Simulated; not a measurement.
# Phonon-limited resistivity of ZnSiW in the AlB2 type, part 3 of 4

Aim: how strongly do electrons couple to phonons in ZnSiW in the AlB2 type, and what resistivity does that give?

DFT PBE, scalar-relativistic, plane waves, PAW; PAW set soft_1.

So far. Step 6 (Phonons by linear response: q 3×3×3, k 6×6×9): Among the solved wavevectors the lowest mode, translations apart, is 36.7 cm⁻¹, so these are real on this k mesh. This mesh lacks the wavevector at which the coarser one was unstable. The relaxed cell has a = 4.327, c = 2.624 Å (conventional setting).

The structure was built from a prototype and need not be the compound's stable phase.

## (7) Electron–phonon run: q 3×3×3, k 6×6×9, scattering 8×8×12

Phonons, couplings and the Boltzmann equation in one run.

The input, input.yaml:

```yaml
crystal:
  lattice:
    - [4.3266587281, 0.0, 0.0]
    - [-2.1633293641, 3.746996372, 0.0]
    - [0.0, 0.0, 2.6244460883]
  atoms:
    - { symbol: W, position: [0.0, 0.0, 0.0] }
    - { symbol: Si, position: [0.3333333333, 0.6666666667, 0.5] }
    - { symbol: Zn, position: [0.6666666667, 0.3333333333, 0.5] }
kpoints:
  mp_grid: { grid: [6, 6, 9] }
hamiltonian:
  xc: pbe
  pseudopotentials: { kind: paw, paw: { folder: soft_1 } }
scf:
  occupations: { method: methfessel_paxton, width: 0.2 }
output:
  eigenvalues: true
phonons:
  method: dfpt
  qmesh: [3, 3, 3]
  temperatures: { t_max: 1000, t_step: 50 }
  qpath:
    path:
      - [[0.0, 0.0, 0.0], [0.5, 0.0, 0.0], [0.33333333, 0.33333333, 0.0], [0.0, 0.0, 0.0], [0.0, 0.0, 0.5], [0.5, 0.0, 0.5], [0.33333333, 0.33333333, 0.5], [0.0, 0.0, 0.5]]
      - [[0.5, 0.0, 0.5], [0.5, 0.0, 0.0]]
      - [[0.33333333, 0.33333333, 0.5], [0.33333333, 0.33333333, 0.0]]
    npoints: 10
  electrical_resistivity:
    mesh: [8, 8, 12]
    temperatures: [20.0, 50.0, 77.0, 100.0, 150.0, 200.0, 300.0, 400.0, 600.0, 800.0]
  superconductivity: { mesh: [8, 8, 12] }
```

On the command line:

```bash
> dft run input.yaml --threads 4 --pin off --max-ram 12288MiB --backend cpu --events-out ev --progress --plain --runs-dir out
```

Numbers of over 12 decimals in the logs are rounded to 6 here.

What it wrote:

```text
[...]
Crystal: 3 atoms, lattice volume = 42.547 Å³
Basis set: ecut = 420 eV, 855 PW (Γ), exchange–correlation on 60×60×36 points (8 copies of the dense FFT grid, shifted against one another)
Bands: 19, of which v1, the nominal top of the filled ones, is band 15 counted from 1 (14 counted from 0)
Symmetry: 12 space group operations
k-points: 35 of 324 (time reversal used)
[...]
SCF iter   1: F=—  HF=-14340.437390 eV  |F-HF|=—  |Δ(HF+E_count)|=         —  Δρ=5.69e-2  dr2=1.80e0  ethr=3.10e-3  ⟨swp⟩=5.1  Hψ=3453  notcnv=0
[...]
SCF iter  10: F=-14339.964117 eV  HF=-14339.964117 eV  |F-HF|=5.46e-12  |Δ(HF+E_count)|=  3.64e-12  S|Δr|=    0.00e0  Δρ=7.35e-8  dr2=9.34e-13  ethr=1.00e-12  ⟨swp⟩=5.8  Hψ=3002  notcnv=0
SCF 1 converged in 10 iterations: F = -14339.964117 eV  dr2 = 9.34e-13
[...]
SCF iter   8: F=-14339.964117 eV  HF=-14339.964117 eV  |F-HF|=9.09e-12  |Δ(HF+E_count)|=  1.82e-12  S|Δr|=    0.00e0  Δρ=6.69e-8  dr2=4.29e-12  ethr=1.00e-12  ⟨swp⟩=2.5  Hψ=1400  notcnv=0
SCF 2 converged in 8 iterations: F = -14339.964117 eV  dr2 = 4.29e-12
[...]
SCF iter   1: F=—  HF=-14340.437390 eV  |F-HF|=—  |Δ(HF+E_count)|=         —  Δρ=5.69e-2  dr2=1.80e0  ethr=3.10e-3  ⟨swp⟩=5.1  Hψ=3453  notcnv=0
[...]
SCF iter  10: F=-14339.964117 eV  HF=-14339.964117 eV  |F-HF|=9.09e-12  |Δ(HF+E_count)|=  3.64e-12  S|Δr|=    0.00e0  Δρ=7.32e-8  dr2=9.24e-13  ethr=1.00e-12  ⟨swp⟩=2.7  Hψ=1488  notcnv=0
SCF 3 converged in 10 iterations: F = -14339.964117 eV  dr2 = 9.24e-13
[...]
SCF converged after 10 iterations
[...]
Free energy (F): -14339.964117 eV
[...]
Internal energy: -14339.966122 eV  (E = F + TS)
E sigma→0 (E₀):  -14339.964618 eV
Entropy (-TS):   0.002004 eV (0.668 meV/atom)
Fermi energy:    16.193233 eV
[...]
--- Band table (eV; the first three rows and the last of 35) ---
  k-point 0: bands = [... 11 lower, 11.3850, 11.8598, 14.2584, 16.9791, 16.9791, 18.8463, 18.8463, 21.2312]
  k-point 1: bands = [... 11 lower, 11.6659, 12.4689, 14.4844, 16.0373, 16.0373, 19.6883, 19.6883, 20.7518]
  k-point 2: bands = [... 11 lower, 12.4389, 13.7730, 14.6381, 14.6381, 15.1249, 18.1366, 20.3748, 20.3748]
  k-point 34: bands = [... 11 lower, 11.6110, 13.5883, 13.7552, 15.9789, 16.9563, 17.3431, 17.9254, 18.7878]
[...]
ASR residual: 6.631e-5 → 0.000e0 eV/Å²; symmetrization residual: 4.238e-7 eV/Å²
  ASR residual per site (eV/Å²): 6.63e-5 4.00e-5 4.27e-6
  Γ frequencies (cm⁻¹): 0.00 0.00 0.00 51.15 110.58 149.10 149.10 294.15 294.15
--- Phonons (arbitrary-q DFPT): 6 irreducible q on the 3×3×3 mesh ---
[...]
interpolated dispersion: 93 rows × 9 modes
[...]
--- Electrical resistivity: potentials and phonons of a 3×3×3 supercell ---
  scattering by harmonic phonons alone, with no dipole-dipole term; scattering by other electrons, impurities, surfaces and spin disorder is left out, and so is spin–orbit coupling
  the resistivity is that of a variational response, whose dependence on the energy is improved iteratively
  at the Fermi level of each mesh (of a tensor a third of its trace):
           mesh   spin    states/(eV spin)  plasma energy (eV)         λ      λ_tr    ħω_log (meV)
         8×8×12                     0.7451              5.4534    0.8550    1.0045          10.994
          4×4×6                     0.6212              4.7081    0.7745    0.8486           9.172
  resistivity on the deck's mesh, µΩ·cm:
     T (K)       trace/3  mesh converged            xx            yy            zz    lowest order   relaxation time
     20.00     2.1637e-1              no     2.1092e-1     2.1092e-1     2.2728e-1       3.9697e-1         2.2414e-1
     50.00      3.0403e0              no      2.8180e0      2.8180e0      3.4848e0        3.7994e0          3.1809e0
     77.00      6.6215e0              no      6.1114e0      6.1114e0      7.6418e0        7.7303e0          6.8975e0
    100.00      9.8093e0              no      9.0287e0      9.0287e0      1.1371e1        1.1175e1          1.0192e1
    150.00      1.6753e1              no      1.5381e1      1.5381e1      1.9496e1        1.8650e1          1.7366e1
    200.00      2.3571e1              no      2.1645e1      2.1645e1      2.7423e1        2.6008e1          2.4417e1
    300.00      3.6872e1              no      3.3985e1      3.3985e1      4.2646e1        4.0438e1          3.8199e1
    400.00      4.9865e1              no      4.6240e1      4.6240e1      5.7117e1        5.4589e1          5.1706e1
    600.00      7.5114e1              no      7.0715e1      7.0715e1      8.3912e1        8.2196e1          7.8074e1
    800.00      9.9445e1              no      9.5140e1      9.5140e1      1.0805e2        1.0898e2          1.0362e2
  mean free path at 20 K (of a tensor a third of its trace): 707 nm by what each carries, 486 by the Fermi surface alone
  Hall coefficient in a weak field at 20 K (a third of the trace): -1.852e-10 m³/C (how far it moves between the two finest meshes is not known); by each state's relaxation time: -2.412e-10 m³/C; by a constant relaxation time: -2.976e-10 m³/C
[...]
the resistivity times a path that all electrons share, by the Fermi surface of the deck's mesh alone (a third of the trace): 1.054e-15 Ω·m²
  not converged in the mesh (λ; λ_tr; the resistivity at 20 K by 49.19 %; the resistivity at 50 K by 31.18 %; the resistivity at 77 K by 29.93 %; the resistivity at 100 K by 29.47 %; the resistivity at 150 K by 28.34 %; the resistivity at 200 K by 27.16 %; the resistivity at 300 K by 25.50 %; the resistivity at 400 K by 25.37 %; the resistivity at 600 K by 26.10 %; the resistivity at 800 K by 28.45 %): between neighb [...]
  vibrations of 27 cells: unjudged by the run; compare a larger repeat
  the changes of the potential over all sites missed a rigid shift's by 0.00 % (the site terms' by 0.02 %)
  at the force constants' own smearing the fine mesh and the k-points of their solves give squared frequencies that differ by 41.0 % of the larger at the most, at (0, 0, 0)
--- Superconductivity: potentials and phonons of a 3×3×3 supercell ---
           mesh         λ    ħω_log (meV)  μ* declared at (meV)
         8×8×12    0.8550          10.994               16.174
          4×4×6    0.7745           9.172               15.706
  λ by the species' shares of the modes' patterns: W 0.5549, Si 0.1634, Zn 0.1367
  with the Fermi level up to 41.2 meV (the hardest mode) off, states and modes as they are: density of states 0.7279 to 0.7807 /eV of one spin and cell, λ 0.8389 to 0.8872
  transition temperature on the deck's mesh (K), isotropic and anisotropic, restricted to the Fermi surface (FSR) and over the full bandwidth (FBW), and the last with the density of states resolved in a narrower window:
        μ*   McMillan   Allen–Dynes      iso. FSR      iso. FBW    aniso. FSR    aniso. FBW  narrow window
      0.08      7.638         8.135         7.725         7.652         8.210         8.156          8.155
      0.10      6.809         7.208         6.676         6.609         7.176         7.123          7.122
      0.12      6.008         6.327         5.709         5.650         6.219         6.169          6.168
      0.13      5.618         5.903         5.257         5.202         5.769         5.722          5.721
      0.14      5.237         5.491         4.825         4.776         5.339         5.295          5.294
      0.16      4.503         4.704         4.027         3.989         4.539         4.502          4.500
      0.20      3.166         3.286         2.688         2.671         3.175         3.155          3.151
  isotope coefficients −∂ln Tc/∂ln M under μ* = 0.13, the force constants as they are, of the isotropic transitions restricted to the Fermi surface and over the full bandwidth: W 0.345 and 0.345, Si 0.057 and 0.057, Zn 0.027 and 0.027
  gaps at the Fermi level over the full bandwidth under μ* = 0.1, 1.781 K: 0.857 to 1.712 meV
[...]
not converged in the mesh (λ, the transition temperature): between neighbouring meshes, the two finest first, λ moves by 9.42 % and the anisotropic transition temperature over the full bandwidth at μ* = 0.13 by 35.06 %; converged means that the two finest part by at most 2.00 % and 5.00 %
  vibrations of 27 cells: unjudged by the run; compare a larger repeat
[...]
```

It took 17 min on 4 threads of Arm Neoverse V1, shared host; peak memory 6.8 GiB; 67 min of CPU time.

This step gave:

| Property | Result |
| --- | --- |
| resistivity at 300 K | 36.87 μΩ cm, mean of the axes |
| coupling constant λ | 0.855 |
| density of states at the Fermi level | 0.7451 states/eV a spin and cell |
| log mean phonon energy ħω_log | 10.99 meV |
| transport coupling constant λ_tr | 1.001, 1.001, 1.012 (xx, yy, zz) |
| Drude plasma energy | 5.629, 5.629, 5.085 eV (xx, yy, zz) |
| resistivity times mean free path | 9.954, 9.954, 11.71 × 10⁻¹⁶ Ω m² (xx, yy, zz) |
| second-moment phonon energy ħω₂ | 16.17 meV |

Solved on the 3×3×3 mesh alone; all other wavevectors are interpolated. Phonon branches along the path, in cm⁻¹:

```tsv
point	branch 1	branch 2	branch 3	branch 4	branch 5	branch 6	branch 7	branch 8	branch 9
Γ	0	0	0	51	111	149	149	294	294
halfway	28	50	61	94	105	155	180	304	306
M	53	68	75	103	130	154	188	315	322
halfway	61	72	84	102	126	135	204	306	332
K	71	73	94	100	120	122	213	301	337
halfway	34	60	66	101	104	150	189	300	315
Γ	0	0	0	51	111	149	149	294	294
halfway	73	73	140	140	141	166	188	292	292
A	84	84	143	143	187	219	261	289	289
halfway	84	102	136	156	194	225	259	289	289
L	83	114	130	170	203	224	254	291	294
halfway	89	110	128	177	202	220	251	287	299
H	100	102	126	184	202	215	249	286	302
halfway	86	104	134	161	196	225	258	287	292
A	84	84	143	143	187	219	261	289	289
jump to L	83	114	130	170	203	224	254	291	294
halfway	78	114	143	152	161	178	201	303	308
M	53	68	75	103	130	154	188	315	322
jump to H	100	102	126	184	202	215	249	286	302
halfway	95	103	120	163	164	184	200	295	319
K	71	73	94	100	120	122	213	301	337
```

The phonon branches as a text plot (rows in cm⁻¹):

```
    330 |      *****                                         ****
    316 |   ****    **                               ****   *
    302 | ***   ********               *****      ****   *** ****
    288 |*              ***************************      ****
    274 |
    260 |                       *******     *****
    246 |                      *       *****     **      *
    232 |                     *    **                     *
    218 |        **          *  ***  ***************     * *   **
    204 |       *  *          **    *********    *  *    ** ***
    190 |   ****    **      *   ****     *   **** ** ********
    176 |  *          *      ***      *** **     ****
    162 | * **         *    **     ***      **     ***      **
    148 |***  **    ********* *****           ***   *****    *
    133 |     ***  *       ***    ******* *****  *** * **     **
    119 |    *  ****     ***          ** *       **** *  ***** **
    105 |****************          ***  ******       ************
     91 |        ***      **     **    ** ******            *****
     77 |  *  *******       ***********        **********       *
     63 | *************  **                             *
     49 |**  ***    * ***  *                            *
     35 | ***        **  **
     21 |***          ** *
      7 |*              *
         Γ    M   K     Γ       A     L  H     A|L     M|H      K
```

The Eliashberg function α²F has structure finer than the step of the table below, so its rows give means over 2 meV, whole bins alone (the curve runs from 0.161 to 41.1 meV). Peaks (meV: height): α²F 10.1: 0.565, 12.7: 0.571, 18.2: 0.312, 30.4: 0.122, 36.6: 0.553; α²F tr 10.1: 0.743, 12.7: 0.751, 18.2: 0.260, 36.6: 0.500.

The Eliashberg function α²F by phonon energy; means over each step:

```tsv
phonon energy (meV)	α²F	α²F tr
2	0.0135	0.0129
4	0.0292	0.0287
6	0.0531	0.0537
8	0.345	0.437
10	0.503	0.663
12	0.381	0.481
14	0.142	0.167
16	0.139	0.152
18	0.193	0.180
20	0.0885	0.0931
22	0.0815	0.0868
24	0.108	0.117
26	0.106	0.119
28	0.0572	0.0686
30	0.0958	0.113
32	0.0243	0.0300
34	5.1e-5	4.7e-5
36	0.270	0.255
38	0.236	0.186
40	0.0682	0.0452
```

Resistivity, by row:

```tsv
T (K)	ρ_xx (μΩ cm)	ρ_yy	ρ_zz	ρ by Ziman's lowest order, mean	ρ by relaxation times, mean	within 2 % of the coarser mesh
20	0.2109	0.2109	0.2273	0.397	0.2241	no
50	2.818	2.818	3.485	3.799	3.181	no
77	6.111	6.111	7.642	7.73	6.897	no
100	9.029	9.029	11.37	11.18	10.19	no
150	15.38	15.38	19.5	18.65	17.37	no
200	21.64	21.64	27.42	26.01	24.42	no
300	33.99	33.99	42.65	40.44	38.2	no
400	46.24	46.24	57.12	54.59	51.71	no
600	70.71	70.71	83.91	82.2	78.07	no
800	95.14	95.14	108.1	109	103.6	no
```

Some points of the scattering mesh along the symmetry lines, up to three branches each (those of largest λ), at most 39 rows; the frequencies are those of the scattering step, which can differ from the solved and plainly interpolated ones; single rows converge slowly. Mode couplings:

```tsv
q1	q2	q3	branch	ħω (meV)	λ_q	half width (meV)
0.25	0.25	0	1	6.6	0.147	0.015
0.25	0.25	0	3	10.2	0.0942	0.0229
0.25	0.25	0	5	14.21	0.0842	0.0398
0	0	0.3333	1	9.53	0.263	0.056
0	0	0.3333	2	9.53	0.263	0.056
0	0	0.3333	3	17.44	0.0848	0.0603
0.375	0	0.5	1	8.11	0.813	0.125
0.375	0	0.5	2	13.07	0.367	0.147
0.375	0	0.5	7	31.07	0.08	0.181
0.5	0	0.5	1	6.99	1.25	0.143
0.5	0	0.5	2	12	0.677	0.228
0.5	0	0.5	7	30.96	0.104	0.233
0.5	0	0	1	6.1	0.259	0.0226
0.5	0	0	3	8.82	0.132	0.024
0.5	0	0	9	39.21	0.097	0.349
```

The Eliashberg function α²F has structure finer than the step of the table below, so its rows give means over 2 meV, whole bins alone (the curve runs from 0.161 to 41.1 meV). Peaks (meV: height): α²F 10.1: 0.565, 12.7: 0.571, 18.2: 0.312, 36.6: 0.553; W 10.1: 0.505, 12.7: 0.468; Si 18.2: 0.08, 30.4: 0.112, 36.6: 0.430; Zn 12.7: 0.0727, 18.2: 0.153, 24.6: 0.0689, 36.6: 0.119.

The Eliashberg function α²F by phonon energy; means over each step:

```tsv
phonon energy (meV)	α²F	W	Si	Zn
2	0.0135	0.00899	0.00362	8.4e-4
4	0.0292	0.0193	0.00735	0.00246
6	0.0531	0.0371	0.00942	0.00661
8	0.345	0.296	0.0217	0.0273
10	0.503	0.444	0.0275	0.0313
12	0.381	0.311	0.0280	0.0417
14	0.142	0.0927	0.0173	0.0318
16	0.139	0.0436	0.0334	0.0617
18	0.193	0.0438	0.0516	0.0979
20	0.0885	0.0228	0.0203	0.0455
22	0.0815	0.0178	0.0208	0.0429
24	0.108	0.0260	0.0246	0.0569
26	0.106	0.0574	0.0300	0.0189
28	0.0572	0.00235	0.0508	0.00402
30	0.0958	0.00429	0.0881	0.00338
32	0.0243	3.9e-4	0.0220	0.00187
34	5.1e-5	0	4.2e-5	9.0e-6
36	0.270	0.00161	0.216	0.0521
38	0.236	0.00254	0.188	0.0455
40	0.0682	4.7e-4	0.0535	0.0143
```

λ by element:

```tsv
share in the modes' patterns	λ
W	0.5549
Si	0.1634
Zn	0.1367
```

(Continued in part 4 of 4.)

[Logs are printed without paths, hosts, clocks, repeated set-up lines and the standing remarks that a program may print on its own settings, such as how far it seeks lower states.]

[Hosts, paths, dates, database ids (printed as entryN), source tags and the programs' standing remarks are cut or masked in the printed files.]
